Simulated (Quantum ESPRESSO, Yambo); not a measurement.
Planning a run of Yambo 5.3.0 on CF (chair-type functionalised monolayer). The input:

```
optics
bss
bse
em1s
dipoles
rim_cut
rim_w
RandQpts= 3000000
RandGvec= 100 RL
CUTGeo= "slab z"
RandGvecW= 9 RL
Chimod= "HARTREE"
BSKmod= "SEX"
BSEmod= "resonant"
BSSmod= "d"
BSENGexx= 20 Ry
BSENGBlk= 4 Ry
% BSEQptR
 1 | 1 |
%
% BSEBands
 8 | 13 |
%
% BEnRange
 0 | 9 | eV
%
% BDmRange
 0.05 | 0.05 | eV
%
BEnSteps= 181
% BLongDir
 1 | 0 | 0 |
%
% BndsRnXs
 3 | 21 |
%
NGsBlkXs= 4 Ry
% LongDrXs
 1 | 1 | 0 |
%
% KfnQP_E
 3.714 | 1.0 | 1.0 |
%
WRbsWF
FFTGvecs= 33 Ry
```

```sh
OMP_NUM_THREADS=2 mpirun -n 4 yambo -F bse4.in -J bse4 -C bse4 > bse4.log
```

The stored states that it reads are on a 12×12×1 mesh. The cell holds 4 atoms: 2 C and 2 F. Cell: a = 2.607 Å, b = 2.607 Å, c = 15.000 Å, α = 90.0°, β = 90.0°, γ = 120.0°. Vacuum lies along c.

Question: Estimate wall time and host memory on 4 MPI ranks of Intel Xeon 6975P-C (Granite Rapids), shared host.

It took 52 s; on shared hardware allow 26 s to 1.7 min. Peak host memory was 2.2 GiB.

The kernel grows as the square of the matrix size, and full diagonalisation as its cube.

[Paths, hosts, dates, memory and timing lines, banners, echoed tables and standing remarks are left out of the program output.]

[Logs are printed without paths, hosts, clocks, repeated set-up lines and the standing remarks that a program may print on its own settings, such as how far it seeks lower states.]

[Runs of the session that timed out or met a known fault of the program may be left out.]

[Hosts, paths, dates, database ids (printed as entryN), source tags and the programs' standing remarks are cut or masked in the printed files.]

[This study's Quantum ESPRESSO runs used version 7.5.]
